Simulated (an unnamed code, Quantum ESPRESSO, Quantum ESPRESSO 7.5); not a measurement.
**1T-CaF2, 1 layer: biaxial strain by an ASE script**

Aim: band edges, gap and stiffness of 1T-CaF2, 1 layer under biaxial strain.

Program: Quantum ESPRESSO 7.5. Level of theory: plane-wave DFT, PBE, GBRV ultrasoft pseudopotentials (geometry by the unnamed code with PAW datasets; geometry under PBE). Results are calculated unless marked as measured.

Report form: the programs' logs are mostly left out.

### 1. Starting point

The cell holds 3 atoms: 2 F and 1 Ca. Its edges and angles: a = 3.580 Å, b = 3.580 Å, c = 16.838 Å, α = 90.0°, β = 90.0°, γ = 120.0°. It derives from CaF2. Vacuum lies along c.

This sheet is a model structure: its symmetry is held, and its stability is not tested here.

### 2. Relaxation with the unnamed code

A relaxation in the unnamed code fixes the structure of this slab for the runs on it.

The input, input.yaml:

```yaml
crystal:
  lattice:
    - [3.58, 0.0, 0.0]
    - [-1.79, 3.1003709455, 0.0]
    - [0.0, 0.0, 16.8379452295]
  atoms:
    - { symbol: F, position: [0.6666666667, 0.3333333333, 0.4454225203] }
    - { symbol: Ca, position: [0.0, 0.0, 0.5] }
    - { symbol: F, position: [0.3333333333, 0.6666666667, 0.5545774797] }
kpoints:
  mp_grid: { grid: [12, 12, 1] }
hamiltonian:
  xc: pbe
scf:
  occupations: { method: fermi_dirac, width: 0.05 }
  convergence: { dr2_threshold: 1.0e-08 }
efield:
  axis: 3
  dipole_correction: true
  ramp_position: 0.97
  ramp_width: 0.04
relax:
  f_tol: 0.01
  cell: { fix: [c, alpha, beta] }
output:
  write_potential: true
  write_density: true
  volumetric_format: npy
```

The run is started by

```sh
> dft run input.yaml --threads 2 --pin off --max-ram 4096MiB --backend cpu --events-out ev --progress --plain --runs-dir out
```

Run time: 9.1 s. Hardware: 2 threads of Intel Xeon Platinum 8375C at 2.90GHz (Ice Lake), shared host; peak memory 0.47 GiB; 18 s of CPU time.

Step by step:

```
step  energy less that of the first step (eV)  largest force component (eV/Å)  pressure (GPa)  volume (Å³)
   1                                   0.0000                          0.3165            0.71       186.89
   2                                  -0.0169                          0.0198            0.12       187.67
   3                                  -0.0172                          0.0012            0.04       189.04
   4                                  -0.0168                          0.0003           -0.01       189.71
  5*                                  -0.0193                          0.0004            0.02       189.71
```

Relaxation steps marked * repeat the geometry before them on a plane-wave basis chosen anew for their cell, so energy and pressure can jump there.

Forces are held to the 6 operations that the run works with; a distortion that breaks them can't arise in this run.

```
cell as run  before  after  change
      a (Å)   3.580  3.607  +0.8 %
      b (Å)   3.580  3.607  +0.8 %
```

The atoms that moved most (Å, along periodic axes as changes of fractional coordinates times the final cell, across vacuum about the mean position):

```
atom     dx     dy      dz  length
  F1  0.000  0.000  -0.038   0.038
  F3  0.000  0.000   0.038   0.038
```

Final coordinates:

```xyz
3
Lattice="3.6070 0.0000 0.0000 -1.8035 3.1237 0.0000 0.0000 0.0000 16.8379" Properties=species:S:1:pos:R:3
F     1.8035    1.0412    7.4618
Ca    0.0000    0.0000    8.4190
F     0.0000    2.0825    9.3762
```

This step gave:

* free energy: -3439.4066 eV
* Fermi energy: -2.604 eV
* gap by band count: 7.086 eV
* symmetry operations: 6
* dipole along the normal: 1.60e-6 e·Å
* vacuum level at the upper face over a Fermi level inside the gap: 5.170 eV
* vacuum level at the lower face over a Fermi level inside the gap: 5.170 eV

### 3. Running the series

Under ESM bc1 levels count from the vacuum, or from the mean of the two vacuum levels where the sheet has a dipole, so band edges at unlike strains can be compared.

Level of this step: plane-wave DFT, PBE, GBRV ultrasoft pseudopotentials (Quantum ESPRESSO 7.5).

The input, run.py:

```python
import json
import numpy as np
from ase import Atoms
from ase.calculators.espresso import Espresso, EspressoProfile

profile = EspressoProfile(command='mpirun -n 2 pw.x -nk 2', pseudo_dir='../pseudo')
pseudopotentials = {'Ca': 'ca_pbe_v1.uspp.F.UPF', 'F': 'f_pbe_v1.4.uspp.F.UPF'}
system = {'ecutwfc': 40, 'ecutrho': 200, 'occupations': 'smearing', 'smearing': 'fd', 'degauss': 0.002}


def calculator(name, kpts, **extra):
    data = dict(control=dict(tprnfor=True, verbosity='high', disk_io='none'),
                system=system | extra,
                electrons=dict(conv_thr=1e-09, mixing_beta=0.4, mixing_mode='plain',
                               electron_maxstep=100))
    return Espresso(profile=profile, directory=name, pseudopotentials=pseudopotentials, kpts=kpts, input_data=data)


def centre(atoms):
    z = atoms.positions[:, 2]
    atoms.positions[:, 2] -= (z.max() + z.min()) / 2  # ESM wants the slab about z = 0
    return atoms

sheet = Atoms(
    ['F', 'Ca', 'F'],
    scaled_positions=[
        [0.6666666667, 0.3333333333, 0.4431511397],
        [0.0000000000, 0.0000000000, 0.5000000415],
        [0.3333333333, 0.6666666667, 0.5568488189]],
    cell=[
        [3.606950966822, 0.000000000000, 0.000000000000],
        [-1.803475483411, 3.123711167473, 0.000000000000],
        [0.000000000000, 0.000000000000, 16.837945229500]],
    pbc=True)

rows = []
for strain in [-0.03, -0.015, 0.0, 0.015, 0.03]:
    atoms = sheet.copy()
    atoms.set_cell(sheet.cell.array * [[1 + strain], [1 + strain], [1]], scale_atoms=True)
    atoms = centre(atoms)
    atoms.calc = calculator(f's{strain:+.3f}', (12, 12, 1), assume_isolated='esm', esm_bc='bc1', nbnd=16)
    energy = atoms.get_potential_energy()
    levels = np.array([atoms.calc.get_eigenvalues(kpt=i) for i in range(len(atoms.calc.get_ibz_k_points()))])
    top, bottom = levels[:, 11].max(), levels[:, 12].min()
    direct = (levels[:, 12] - levels[:, 11]).min()
    rows.append([strain, energy, top, bottom, direct])
    print(f'strain {strain:+.3f}: E = {energy:.5f} eV, valence top {top:.3f}, conduction bottom {bottom:.3f}, '
          f'gap {bottom - top:.3f}, least direct gap {direct:.3f} eV')

x, energy, top, bottom, direct = np.array(rows).T
area = np.linalg.norm(np.cross(*sheet.cell[:2]))
stiffness = np.polyfit(x, energy, 2)[0] / area * 16.0218  # C11 + C12, heights clamped
print(f'valence and conduction edges move by {np.polyfit(x, top, 1)[0]:.2f} and {np.polyfit(x, bottom, 1)[0]:.2f} eV per unit biaxial strain')
print(f'C11 + C12 with clamped heights: {stiffness:.1f} N/m')
json.dump(dict(rows=rows, stiffness=stiffness), open('result.json', 'w'))
```

The run is started by

```sh
> OMP_NUM_THREADS=1 python run.py
```

This step gave:

```
biaxial stiffness : 88.20 N/m
```

Band edge from the vacuum level against biaxial strain:

```
biaxial strain (%)  valence top (eV)  conduction bottom (eV)
             -3.00             -8.98                   -1.58
             -1.50             -8.89                   -1.66
              0.00             -8.81                   -1.73
              1.50             -8.73                   -1.80
              3.00             -8.65                   -1.87
```

Table of gap by biaxial strain:

```
biaxial strain (%)  on the mesh (eV)  least direct (eV)
             -3.00              7.39               7.54
             -1.50              7.24               7.40
              0.00              7.08               7.25
              1.50              6.93               7.10
              3.00              6.78               6.93
```

Table of energy over the lowest by biaxial strain:

```
biaxial strain (%)  energy over the lowest (meV)
             -3.00                          63.0
             -1.50                          15.8
              0.00                             0
              1.50                          12.0
              3.00                          48.6
```

### 4. Running the series: vdW-DF-cx, GBRV ultrasoft

Level of this step: plane-wave DFT, vdW-DF-cx, GBRV ultrasoft pseudopotentials made under PBE (Quantum ESPRESSO 7.5). input_dft overrides the functional of the files.

run.py, as its differences from the input of step 3:

```diff
@@ -7,3 +7,3 @@
 pseudopotentials = {'Ca': 'ca_pbe_v1.uspp.F.UPF', 'F': 'f_pbe_v1.4.uspp.F.UPF'}
-system = {'ecutwfc': 40, 'ecutrho': 200, 'occupations': 'smearing', 'smearing': 'fd', 'degauss': 0.002}
+system = {'ecutwfc': 40, 'ecutrho': 200, 'input_dft': 'vdw-df-cx', 'occupations': 'smearing', 'smearing': 'fd', 'degauss': 0.002}
```

The run is started by

```sh
> OMP_NUM_THREADS=1 python run.py
```

This step gave:

```
biaxial stiffness : 84.17 N/m
```

The band edge from the vacuum level by biaxial strain:

```
biaxial strain (%)  valence top (eV)  conduction bottom (eV)
             -3.00             -9.04                   -1.82
             -1.50             -8.96                   -1.88
              0.00             -8.87                   -1.93
              1.50             -8.79                   -1.99
              3.00             -8.70                   -2.04
```

Gap against biaxial strain:

```
biaxial strain (%)  on the mesh (eV)  least direct (eV)
             -3.00              7.22               7.36
             -1.50              7.08               7.24
              0.00              6.94               7.11
              1.50              6.80               6.97
              3.00              6.67               6.82
```

Energy over the lowest against biaxial strain:

```
biaxial strain (%)  energy over the lowest (meV)
             -3.00                          29.7
             -1.50                             0
              0.00                         0.339
              1.50                          27.2
              3.00                          77.4
```

### 5. By hand

Under equal strain ε in the plane, E = A (C11 + C12) ε². From the points at ±1.5 %: d²E/dε² = (15.80 + 12.02 − 2 × 0.00) meV / 0.015² = 124 eV, and 124/(2 × 11.267 Å²) × 16.02 = 88 N/m.

### 6. Outcome

```json
{"C11 + C12, heights clamped, PBE, GBRV ultrasoft": "88 N/m", "gap on the mesh at zero strain, PBE, GBRV ultrasoft": "7.08 eV", "valence top below the vacuum at zero strain, PBE, GBRV ultrasoft": "8.81 eV", "shift of the valence top per unit biaxial strain, PBE, GBRV ultrasoft": "5.4 eV", "shift of the conduction bottom per unit biaxial strain, PBE, GBRV ultrasoft": "-4.8 eV", "C11 + C12, heights clamped, vdW-DF-cx, GBRV ultrasoft (made under PBE)": "84 N/m", "gap on the mesh at zero strain, vdW-DF-cx, GBRV ultrasoft (made under PBE)": "6.94 eV", "valence top below the vacuum at zero strain, vdW-DF-cx, GBRV ultrasoft (made under PBE)": "8.87 eV", "shift of the valence top per unit biaxial strain, vdW-DF-cx, GBRV ultrasoft (made under PBE)": "5.6 eV", "shift of the conduction bottom per unit biaxial strain, vdW-DF-cx, GBRV ultrasoft (made under PBE)": "-3.6 eV"}
```

What this shows: The sheet's biaxial stiffness comes to 88 N/m and its gap at zero strain to 7.08 eV (PBE, GBRV ultrasoft). From −3 % to +3 % the gap on the mesh goes from 7.39 to 6.78 eV; it is indirect at every strain. Heights are clamped under strain, which makes a sheet with several atomic planes too stiff. Zero strain is the PBE cell; under vdW-DF-cx the energy is lowest near -0.7 %, so its stiffness is taken away from its own minimum. Semilocal gaps are too small.

[Logs are printed without paths, hosts, clocks, repeated set-up lines and the standing remarks that a program may print on its own settings, such as how far it seeks lower states.]

[Hosts, paths, dates, database ids (printed as entryN), source tags and the programs' standing remarks are cut or masked in the printed files.]

[Maps of the electrostatic potential energy from the unnamed code leave out the sawtooth potential of an applied field or a dipole correction, so their vacuum need not be flat; planar profiles and work functions include it.]
